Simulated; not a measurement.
# Li2O (111) on Mg(0001): work function and capacitance, part 4 of 6

Aim: how a film of Li2O (111) changes the work function of Mg(0001), and how thick it looks to a field.

Plane-wave DFT, PBE-D3(BJ), built-in PAW.

So far. Step 8 (Field on, atoms free, 7 atoms, units 1, field -0.1 V/Å): The dipole is -0.0474 e·Å. Step 9 (Response with the atoms relaxed): From the metal's top layer to the film's top atom it is 4.4 Å, gap included. Seen from far outside, the potential is that of a bare conductor whose surface lies 0.88 Å over the top atom: the vacuum-equivalent thickness, -0.88 Å.

### Step 10. Film on the metal, relaxed, 10 atoms, units 2

This step: plane-wave DFT, PBE-D3(BJ), built-in PAW.

System of this step: 2 units of Li2O (111) on Mg(0001). The cell holds 10 atoms: 4 Mg, 4 Li and 2 O. Its edges and angles: a = 3.267 Å, b = 3.267 Å, c = 32.536 Å, α = 90.0°, β = 90.0°, γ = 120.0°. Regions: metal, 4 atoms (4 Mg); film, 6 atoms (4 Li and 2 O). Vacuum lies along c.

The next thickness, treated alike, to see whether the work function has settled and what the added layers screen.

The input, input.yaml:

```yaml
crystal:
  lattice:
    - [3.26683333, 0.0, 0.0]
    - [-1.63341666, 2.82916065, 0.0]
    - [0.0, 0.0, 32.5360767532]
  atoms:
    - { symbol: Mg, position: [0.33333333, 0.66666667, 0.2766160182] }
    - { symbol: Mg, position: [0.0, 0.0, 0.355610785] }
    - { symbol: Mg, position: [0.33333333, 0.66666667, 0.4346055518] }
    - { symbol: Mg, position: [0.0, 0.0, 0.5136003186] }
    - { symbol: Li, position: [0.0, 0.0, 0.6004116457] }
    - { symbol: O, position: [0.66666666, 0.33333334, 0.620907035] }
    - { symbol: Li, position: [0.33333333, 0.66666667, 0.6414024244] }
    - { symbol: Li, position: [0.66666666, 0.33333334, 0.6823932031] }
    - { symbol: O, position: [0.33333333, 0.66666667, 0.7028885924] }
    - { symbol: Li, position: [0.0, 0.0, 0.7233839818] }
kpoints:
  mp_grid: { grid: [12, 12, 1] }
hamiltonian:
  xc: pbe
  dispersion: d3bj
scf:
  occupations: { method: fermi_dirac, width: 0.1 }
  convergence: { dr2_threshold: 1.0e-09 }
efield:
  axis: 3
  dipole_correction: true
  ramp_position: 0.97
  ramp_width: 0.06
relax:
  f_tol: 0.005
  max_steps: 90
  constraints: [{ sites: [0, 1] }]
output:
  dos: { projected: true, e_range: [-8, 6] }
  bader: true
  write_potential: true
  write_density: true
  volumetric_format: npy
  elf: true
```

On the command line:

```bash
$ dft run input.yaml --threads 4 --pin off --max-ram 8192MiB --backend cpu --events-out ev --progress --plain --runs-dir out
```

Numbers of over 12 decimals in the logs are rounded to 6 here.

The log of the run:

```text
[...]
Crystal: 10 atoms, lattice volume = 300.711 Å³
Basis set: ecut = 420 eV, 6025 PW (Γ), exchange–correlation on 48×48×450 points (8 copies of the dense FFT grid, shifted against one another)
Bands: 42, of which v1, the nominal top of the filled ones, is band 32 counted from 1 (31 counted from 0)
Symmetry: 6 space group operations
[...]
k-points: 19 of 144 (time reversal used)
[...]
SCF iter   1: F=—  HF=-9655.660500 eV  |F-HF|=—  |Δ(HF+E_count)|=         —  Δρ=1.25e-3  dr2=8.49e-2  ethr=1.77e-3  p=0.075 e·Å  D=4.53e-2 V/Å  ΔV_dip=-1.47 eV  dr2_dipole=4.73e-3  V_vac-E_F(+/−)=2.26/3.73 eV  ⟨swp⟩=10.8  Hψ=4301  notcnv=0  defer=11
[...]
SCF iter  11: F=-9655.654653 eV  HF=-9655.654653 eV  |F-HF|=3.40e-9  |Δ(HF+E_count)|=   3.26e-9  Δρ=2.63e-7  dr2=4.21e-10  ethr=1.56e-12  p=0.057 e·Å  D=3.44e-2 V/Å  ΔV_dip=-1.12 eV  dr2_dipole=4.05e-12  V_vac-E_F(+/−)=2.64/3.76 eV  ⟨swp⟩=12.3  Hψ=4109  notcnv=0
SCF 1 converged in 11 iterations: F = -9655.654653 eV  dr2 = 4.21e-10
[...]
relax step   1: F+E_penalty+E_count = -9655.65465329 eV  Δ(F+E_penalty+E_count) = +0.000e0 eV  max|allowed force component| = 4.170e-1 eV/Å  Δτ_max = 0.0000 Å  (11 SCF iters, accepted)
[...]
SCF iter  11: F=-9655.705401 eV  HF=-9655.705401 eV  |F-HF|=1.65e-9  |Δ(HF+E_count)|=   3.73e-9  Δρ=4.48e-7  dr2=8.68e-10  ethr=1.56e-12  p=0.039 e·Å  D=2.34e-2 V/Å  ΔV_dip=-0.76 eV  dr2_dipole=5.98e-11  V_vac-E_F(+/−)=3.00/3.76 eV  ⟨swp⟩=10.9  Hψ=4555  notcnv=0
SCF 2 converged in 11 iterations: F = -9655.705401 eV  dr2 = 8.68e-10
[...]
relax step   2: F+E_penalty+E_count = -9655.70540115 eV  Δ(F+E_penalty+E_count) = -5.075e-2 eV  max|allowed force component| = 1.208e-1 eV/Å  Δτ_max = 0.1497 Å  (11 SCF iters, accepted)
SCF iter   1: F=—  HF=-9655.718123 eV  |F-HF|=—  |Δ(HF+E_count)|=         —  Δρ=1.90e-3  dr2=4.69e-2  ethr=5.04e-4  p=0.039 e·Å  D=2.34e-2 V/Å  ΔV_dip=-0.76 eV  dr2_dipole=2.20e-3  V_vac-E_F(+/−)=2.98/3.75 eV  ⟨swp⟩=2.6  Hψ=1507  notcnv=0  defer=30
[...]
SCF iter  10: F=-9655.709389 eV  HF=-9655.709389 eV  |F-HF|=6.03e-9  |Δ(HF+E_count)|=   4.13e-8  Δρ=3.67e-7  dr2=3.53e-10  ethr=1.56e-12  p=0.034 e·Å  D=2.04e-2 V/Å  ΔV_dip=-0.66 eV  dr2_dipole=6.95e-12  V_vac-E_F(+/−)=3.10/3.76 eV  ⟨swp⟩=10.0  Hψ=4518  notcnv=0
SCF 3 converged in 10 iterations: F = -9655.709389 eV  dr2 = 3.53e-10
relax step   3: F+E_penalty+E_count = -9655.70938920 eV  Δ(F+E_penalty+E_count) = -3.988e-3 eV  max|allowed force component| = 2.476e-2 eV/Å  Δτ_max = 0.0603 Å  (10 SCF iters, accepted)
[...]
relax step   4: F+E_penalty+E_count = -9655.70968656 eV  Δ(F+E_penalty+E_count) = -2.974e-4 eV  max|allowed force component| = 5.098e-2 eV/Å  Δτ_max = 0.0286 Å  (9 SCF iters, accepted)
[...]
relax step   5: F+E_penalty+E_count = -9655.71007060 eV  Δ(F+E_penalty+E_count) = -3.840e-4 eV  max|allowed force component| = 7.590e-3 eV/Å  Δτ_max = 0.0215 Å  (10 SCF iters, accepted)
[...]
relax step   6: F+E_penalty+E_count = -9655.71016513 eV  Δ(F+E_penalty+E_count) = -9.453e-5 eV  max|allowed force component| = 6.198e-3 eV/Å  Δτ_max = 0.0174 Å  (9 SCF iters, accepted)
SCF iter   1: F=—  HF=-9655.711216 eV  |F-HF|=—  |Δ(HF+E_count)|=         —  Δρ=6.69e-4  dr2=3.91e-3  ethr=6.39e-5  p=0.033 e·Å  D=1.96e-2 V/Å  ΔV_dip=-0.64 eV  dr2_dipole=5.54e-5  V_vac-E_F(+/−)=3.12/3.76 eV  ⟨swp⟩=2.0  Hψ=1466  notcnv=0  defer=32
[...]
SCF iter   9: F=-9655.710200 eV  HF=-9655.710200 eV  |F-HF|=6.74e-9  |Δ(HF+E_count)|=   3.41e-9  Δρ=4.06e-7  dr2=3.48e-10  ethr=1.56e-12  p=0.032 e·Å  D=1.95e-2 V/Å  ΔV_dip=-0.63 eV  dr2_dipole=4.62e-11  V_vac-E_F(+/−)=3.13/3.76 eV  ⟨swp⟩=9.2  Hψ=4398  notcnv=0
SCF 7 converged in 9 iterations: F = -9655.710200 eV  dr2 = 3.48e-10
relax step   7: F+E_penalty+E_count = -9655.71019987 eV  Δ(F+E_penalty+E_count) = -3.475e-5 eV  max|allowed force component| = 2.813e-3 eV/Å  Δτ_max = 0.0157 Å  (9 SCF iters, accepted)
[...]
WARN: The input density's exchange-correlation potential varies sharply where the density is thin. Do not read a vacuum level from v_tot or v_xc, or from such a field of the output density. On a cell that repeats whose density bears no net charge and no dipole along the vacuum's axis use v_es (v_loc + v_h of the components); under efield.dipole_correction with no amplitude use v_es + v_field, which holds any external [...]
SCF converged after 9 iterations
Free energy (F): -9655.710200 eV
[...]
Internal energy: -9655.632762 eV  (E = F + TS)
E sigma→0 (E₀):  -9655.671481 eV
Entropy (-TS):   -0.077438 eV (-7.744 meV/atom)
Fermi energy:    0.568777 eV
Dipole field:    D = 0.019469 V/Å  (p = 0.032354 e·Å, saw-weighted, corrected)
Work function:   Φ+ = 3.1275 eV   Φ− = 3.7608 eV
[...]
--- Forces (eV/Å), atoms counted from 1 ---
  atom   1  Mg     0.00000000    -0.00000000     0.03118450
  atom   2  Mg     0.00000000     0.00000000    -0.03155898
  atom   3  Mg     0.00000000    -0.00000000    -0.00012685
  atom   4  Mg    -0.00000000     0.00000000     0.00056127
  atom   5  Li     0.00000000     0.00000000    -0.00147848
  atom   6  O      0.00000000     0.00000000     0.00251302
  atom   7  Li    -0.00000000    -0.00000000     0.00014446
  atom   8  Li     0.00000000     0.00000000     0.00050056
  atom   9  O     -0.00000000    -0.00000000    -0.00281251
  atom  10  Li     0.00000000    -0.00000000     0.00111322
  max |Σ_I F_I| component: 4.02e-5 eV/Å
--- Band table (eV; the first three rows and the last of 19) ---
  k-point 0: bands = [... 28 lower, -0.6037, -0.6037, -0.3626, -0.3626, -0.0877, 2.0775, 2.7704, 3.7005, ... 6 higher]
  k-point 1: bands = [... 28 lower, -0.7051, -0.6728, -0.5132, -0.4000, 0.0173, 2.1960, 2.8883, 3.8205, ... 6 higher]
  k-point 2: bands = [... 28 lower, -0.8682, -0.8477, -0.7638, -0.5070, 0.3326, 2.5408, 3.2361, 4.1717, ... 6 higher]
  k-point 18: bands = [... 28 lower, 0.0711, 0.0866, 0.1535, 0.8135, 0.8387, 0.9119, 2.1160, 2.4823, ... 6 higher]
--- Relaxed structure (7 steps of the walk, 7 accepted, 0 SCFs on fresh bases) ---
  F+E_penalty+E_count = -9655.71019987 eV   max|allowed force component| = 2.813e-3 eV/Å
  atoms:
    - { symbol: Mg, position: [0.333333, 0.666667, 0.2766160182] }
    - { symbol: Mg, position: [-1.480297360652338e-17, 3.700743194835692e-18, 0.355611] }
    - { symbol: Mg, position: [0.333333, 0.666667, 0.432542] }
    - { symbol: Mg, position: [-1.767956928817885e-17, 2.262445354007952e-18, 0.510221] }
    - { symbol: Li, position: [-8.331738230102525e-18, 6.936360883045984e-18, 0.608014] }
    - { symbol: O, position: [0.666667, 0.333333, 0.627098] }
    - { symbol: Li, position: [0.333333, 0.666667, 0.647188] }
    - { symbol: Li, position: [0.666667, 0.333333, 0.687883] }
    - { symbol: O, position: [0.333333, 0.666667, 0.708392] }
    - { symbol: Li, position: [-1.1799727877213086e-17, 5.202366059488648e-18, 0.726912] }
--- Bader charges: 10 sites ---
  site symbol  charge [e]  shift [e]
     0     Mg      0.0093     0.0000
     1     Mg     -0.0096     0.0000
     2     Mg      0.0019     0.0000
     3     Mg     -0.0135     0.0000
     4     Li      0.8650     0.0007
     5      O     -1.7063     0.0016
     6     Li      0.8518     0.0009
     7     Li      0.8514     0.0010
     8      O     -1.7202     0.0017
     9     Li      0.8701     0.0007
  estimated error of the sums over rays = 3.1e-4 e
```

The job ended after 2.5 min (4 threads of Intel Xeon at 2.50GHz (Skylake/Cascade Lake), shared host; peak memory 0.76 GiB; 6.6 min of CPU time).

Relaxation path:

```
step  energy less that of the first step (eV)  largest force component (eV/Å)
   1                                   0.0000                          0.4170
   2                                  -0.0507                          0.1208
   3                                  -0.0547                          0.0248
   4                                  -0.0550                          0.0510
   5                                  -0.0554                          0.0076
   6                                  -0.0555                          0.0062
   7                                  -0.0555                          0.0028
```

Forces are held to the 6 operations that the run works with; a distortion that breaks them can't arise in this run.

The atoms that moved most (Å):

```
atom     dx     dy      dz  length
 Li5  0.000  0.000   0.247   0.247
  O6  0.000  0.000   0.201   0.201
 Li7  0.000  0.000   0.188   0.188
  O9  0.000  0.000   0.179   0.179
 Li8  0.000  0.000   0.179   0.179
Li10  0.000  0.000   0.115   0.115
 Mg4  0.000  0.000  -0.110   0.110
 Mg3  0.000  0.000  -0.067   0.067
```

Numbers from this step:

| Item | Value |
| --- | --- |
| energy at zero smearing | -9655.6715 eV |
| work function, upper face | 3.128 eV |
| work function, lower face | 3.761 eV |
| dipole along the normal | 0.03235 e·Å |
| step between the vacuum levels | -0.6333 eV |

The density of states has structure finer than the step of the table below, so its rows give means over 0.25 eV, whole bins alone (the curve runs from -8 to 2 eV). Peaks (eV: height): -2.840: 7.42, -2.210: 13.8, -1.930: 10.8, -1.790: 10.4, -1.510: 11.8, -1.300: 16.8, -1.120: 7.42.

The density of states by energy, zero at the Fermi level; means over each step:

energy (eV), density of states (states/eV a cell) and a bar:
```
    -6.75        0.0 
    -6.50        0.2 #
    -6.25        0.4 #
    -6.00        0.4 #
    -5.75        0.4 #
    -5.50        0.8 ###
    -5.25        0.8 ###
    -5.00        0.8 ###
    -4.75        0.8 ###
    -4.50        0.8 ###
    -4.25        1.2 ####
    -4.00        1.2 ####
    -3.75        1.3 ####
    -3.50        1.5 #####
    -3.25        2.8 #########
    -3.00        3.7 ############
    -2.75        5.0 #################
    -2.50        5.2 #################
    -2.25        6.3 #####################
    -2.00        8.1 ###########################
    -1.75        9.0 ##############################
    -1.50        8.1 ###########################
    -1.25        7.0 #######################
    -1.00        4.2 ##############
    -0.75        2.0 #######
    -0.50        2.3 ########
    -0.25        2.1 #######
     0.00        2.0 #######
     0.25        1.7 ######
     0.50        1.6 #####
     0.75        2.6 #########
     1.00        2.6 #########
     1.25        1.5 #####
     1.50        2.2 #######
     1.75        2.5 ########
```

Projected DOS per atom over height of the atomic layer and energy from the Fermi level. Layers: Mg Mg Mg Mg Li O Li Li O Li from below.

Ten even steps from '_' (0.00 states/eV) to '@' (3.85 states/eV), each cell a mean:
```
____________________
____________________
____________________
____________________
____________________
____________________
__________..____::__
__________%%____@@__
..____..__%%____##__
__________++____++__
__________==____--__
__________::____..__
____________________
____________________
____________________
____________________
____________________
____________________
____________________
____________________
____________________
____________________
```
Columns: height of the atomic layer (Å) from 9 to 23.7 (not evenly spaced); rows upwards: energy from the Fermi level (eV) from -7.95 to 1.95.

Valence density in the ca plane at fractional y = 0.667, with atoms of Mg and Li and O within 0.2 Å of it. It is the smooth field of the valence electrons, not physical close to the nuclei.

Ten steps, logarithmic in the rise over the least value, from '0' (0 e/Å³) to '9' (17 e/Å³), each cell a mean:
```
00111100000000001110000000122210000110000000
00011100000000001110000000122210000100000000
00011100011110001110000000112110011221000000
00011100125521001100000000011221124543100000
00011111159951101100000000002674136774200000
00011111169961101100000000002674136774200000
00011101136631001100000000001331124553100000
00011100011110001110000000111110012221000000
```
Columns run along c (16.0 Å, from fractional 0.31 to 0.80 of the cell), rows up along a (3.3 Å). Atoms in or near the plane, at fractional coordinates: Mg at (0.43, 0.33), Li at (0.65, 0.33), O at (0.71, 0.33).

ELF in the ca plane at fractional y = 0.667, with atoms of Mg and Li and O within 0.2 Å of it. It is the smooth field of the valence electrons, not physical close to the nuclei.

Values, 5 rows by 16 columns, each cell a mean:
```
0.29 0.52 0.52 0.45 0.10 0.28 0.18 0.19 0.62 0.31 0.06 0.10 0.03 0.01 0.00 0.00
0.40 0.36 0.26 0.47 0.23 0.40 0.18 0.18 0.48 0.18 0.29 0.44 0.18 0.04 0.00 0.00
0.59 0.21 0.27 0.40 0.65 0.64 0.18 0.07 0.15 0.30 0.66 0.76 0.49 0.13 0.01 0.00
0.60 0.23 0.31 0.38 0.69 0.66 0.18 0.05 0.21 0.51 0.67 0.68 0.52 0.14 0.01 0.00
0.49 0.25 0.16 0.46 0.41 0.51 0.18 0.14 0.30 0.09 0.49 0.67 0.32 0.07 0.01 0.00
```
Columns run along c (16.0 Å, from fractional 0.37 to 0.86 of the cell), rows up along a (3.3 Å). Atoms in or near the plane, at fractional coordinates: Mg at (0.43, 0.33), Li at (0.65, 0.33), O at (0.71, 0.33).

Electrostatic potential energy in the ca plane at fractional y = 0.667, with atoms of Mg and Li and O within 0.2 Å of it. With pseudopotentials it is smooth inside the atoms' cores, unlike the true potential.

Ten even steps from '0' (-36 eV) to '9' (5 eV), each cell a mean:
```
88999889998877889999999999999999999999999999
88999999998877889999999999999999999999999999
89988778899888899999999999999999999999999999
99986335889988999999999876899856999999999999
99872001689999999999999732489300699999999999
99872001689999999999999621488200599999999999
99875225789999999999999865799745999999999999
89988778899888899999999999999999999999999999
```
Columns run along c (16.0 Å, from fractional 0.37 to 0.86 of the cell; values clipped at the 3rd and 97th percentile), rows up along a (3.3 Å). Atoms in or near the plane, at fractional coordinates: Mg at (0.43, 0.33), Li at (0.65, 0.33), O at (0.71, 0.33).

The relaxation took 7 steps and lowered the energy by 0.056 eV; the largest force on the free atoms ends at 0.0028 eV/Å.

The work function is now 3.13 eV, -0.64 eV from the bare metal.

### Step 11. Atoms held, 10 atoms, units 2, field 0.1 V/Å

The input, input.yaml:

```yaml
crystal:
  lattice:
    - [3.2668333279, -2.9e-09, 0.0]
    - [-1.6334166614, 2.8291606533, 0.0]
    - [0.0, 0.0, 32.5360767532]
  atoms:
    - { symbol: Mg, position: [0.3333333333, 0.6666666667, 0.2766160182] }
    - { symbol: Mg, position: [0.0, 0.0, 0.355610785] }
    - { symbol: Mg, position: [0.3333333333, 0.6666666667, 0.4325423587] }
    - { symbol: Mg, position: [0.0, 0.0, 0.5102208199] }
    - { symbol: Li, position: [0.0, 0.0, 0.6080142196] }
    - { symbol: O, position: [0.6666666667, 0.3333333333, 0.6270983331] }
    - { symbol: Li, position: [0.3333333333, 0.6666666667, 0.6471875043] }
    - { symbol: Li, position: [0.6666666667, 0.3333333333, 0.6878828199] }
    - { symbol: O, position: [0.3333333333, 0.6666666667, 0.7083919306] }
    - { symbol: Li, position: [0.0, 0.0, 0.7269122722] }
kpoints:
  mp_grid: { grid: [12, 12, 1] }
hamiltonian:
  xc: pbe
  dispersion: d3bj
scf:
  occupations: { method: fermi_dirac, width: 0.1 }
  convergence: { dr2_threshold: 1.0e-10 }
efield:
  axis: 3
  dipole_correction: true
  ramp_position: 0.97
  ramp_width: 0.06
  amplitude: 0.1
output:
  write_potential: true
  write_density: true
  volumetric_format: npy
```

The log of the run:

```text
[...]
Crystal: 10 atoms, lattice volume = 300.711 Å³
Basis set: ecut = 420 eV, 6025 PW (Γ)
Bands: 42, of which v1, the nominal top of the filled ones, is band 32 counted from 1 (31 counted from 0)
Symmetry: 6 space group operations
[...]
k-points: 19 of 144 (time reversal used)
[...]
k-point 0: bands = [... 28 lower, -0.5977, -0.5977, -0.3331, -0.3331, -0.1500, 1.9904, 2.9773, 3.4953, ... 6 higher]
  k-point 1: bands = [... 28 lower, -0.6994, -0.6654, -0.4844, -0.3718, -0.0466, 2.1085, 3.0964, 3.6163, ... 6 higher]
  k-point 2: bands = [... 28 lower, -0.8526, -0.8383, -0.7511, -0.4809, 0.2632, 2.4529, 3.4451, 3.9739, ... 6 higher]
  k-point 18: bands = [... 28 lower, -0.0003, 0.0151, 0.0821, 0.7426, 0.7666, 0.8404, 2.0442, 2.4126, ... 6 higher]
[key lines of the parts left out:]
SCF converged after 20 iterations
Free energy (F): -9655.717714 eV
Fermi energy:    0.497409 eV
Dipole field:    D = 0.069168 V/Å  (p = 0.114945 e·Å, saw-weighted, corrected)
```

Elapsed: 42 s, on 4 threads; peak memory 0.72 GiB; 1.8 min of CPU time.

The dipole is 0.115 e·Å.

### Step 12. Single point, 10 atoms, units 2, field -0.1 V/Å

input.yaml, as its differences from that of step 11:

```diff
@@ -29,3 +29,3 @@
   ramp_width: 0.06
-  amplitude: 0.1
+  amplitude: -0.1
 output:
```

The log of the run:

```text
[...]
Crystal: 10 atoms, lattice volume = 300.711 Å³
Basis set: ecut = 420 eV, 6025 PW (Γ)
Bands: 42, of which v1, the nominal top of the filled ones, is band 32 counted from 1 (31 counted from 0)
Symmetry: 6 space group operations
[...]
k-points: 19 of 144 (time reversal used)
[...]
k-point 0: bands = [... 28 lower, -0.6242, -0.6242, -0.3854, -0.3854, -0.0243, 2.1583, 2.5393, 3.6399, ... 6 higher]
  k-point 1: bands = [... 28 lower, -0.7247, -0.6934, -0.5348, -0.4226, 0.0822, 2.2781, 2.6562, 3.7677, ... 6 higher]
  k-point 2: bands = [... 28 lower, -0.8824, -0.8687, -0.7722, -0.5294, 0.4022, 2.6250, 3.0042, 4.1477, ... 6 higher]
  k-point 18: bands = [... 28 lower, 0.1426, 0.1580, 0.2249, 0.8844, 0.9108, 0.9834, 2.1879, 2.5519, ... 6 higher]
[key lines of the parts left out:]
SCF converged after 20 iterations
Free energy (F): -9655.711231 eV
Fermi energy:    0.640170 eV
Dipole field:    D = -0.030067 V/Å  (p = -0.049966 e·Å, saw-weighted, corrected)
```

The job ended after 42 s (4 threads; peak memory 0.72 GiB).

The dipole is -0.0500 e·Å.

(Continued in part 5 of 6.)

[Logs are printed without paths, hosts, clocks, repeated set-up lines and the standing remarks that a program may print on its own settings, such as how far it seeks lower states.]

[Hosts, paths, dates, database ids (printed as entryN), source tags and the programs' standing remarks are cut or masked in the printed files.]

[Maps of the electrostatic potential energy from the program leave out the sawtooth potential of an applied field or a dipole correction, so their vacuum need not be flat; planar profiles and work functions include it.]
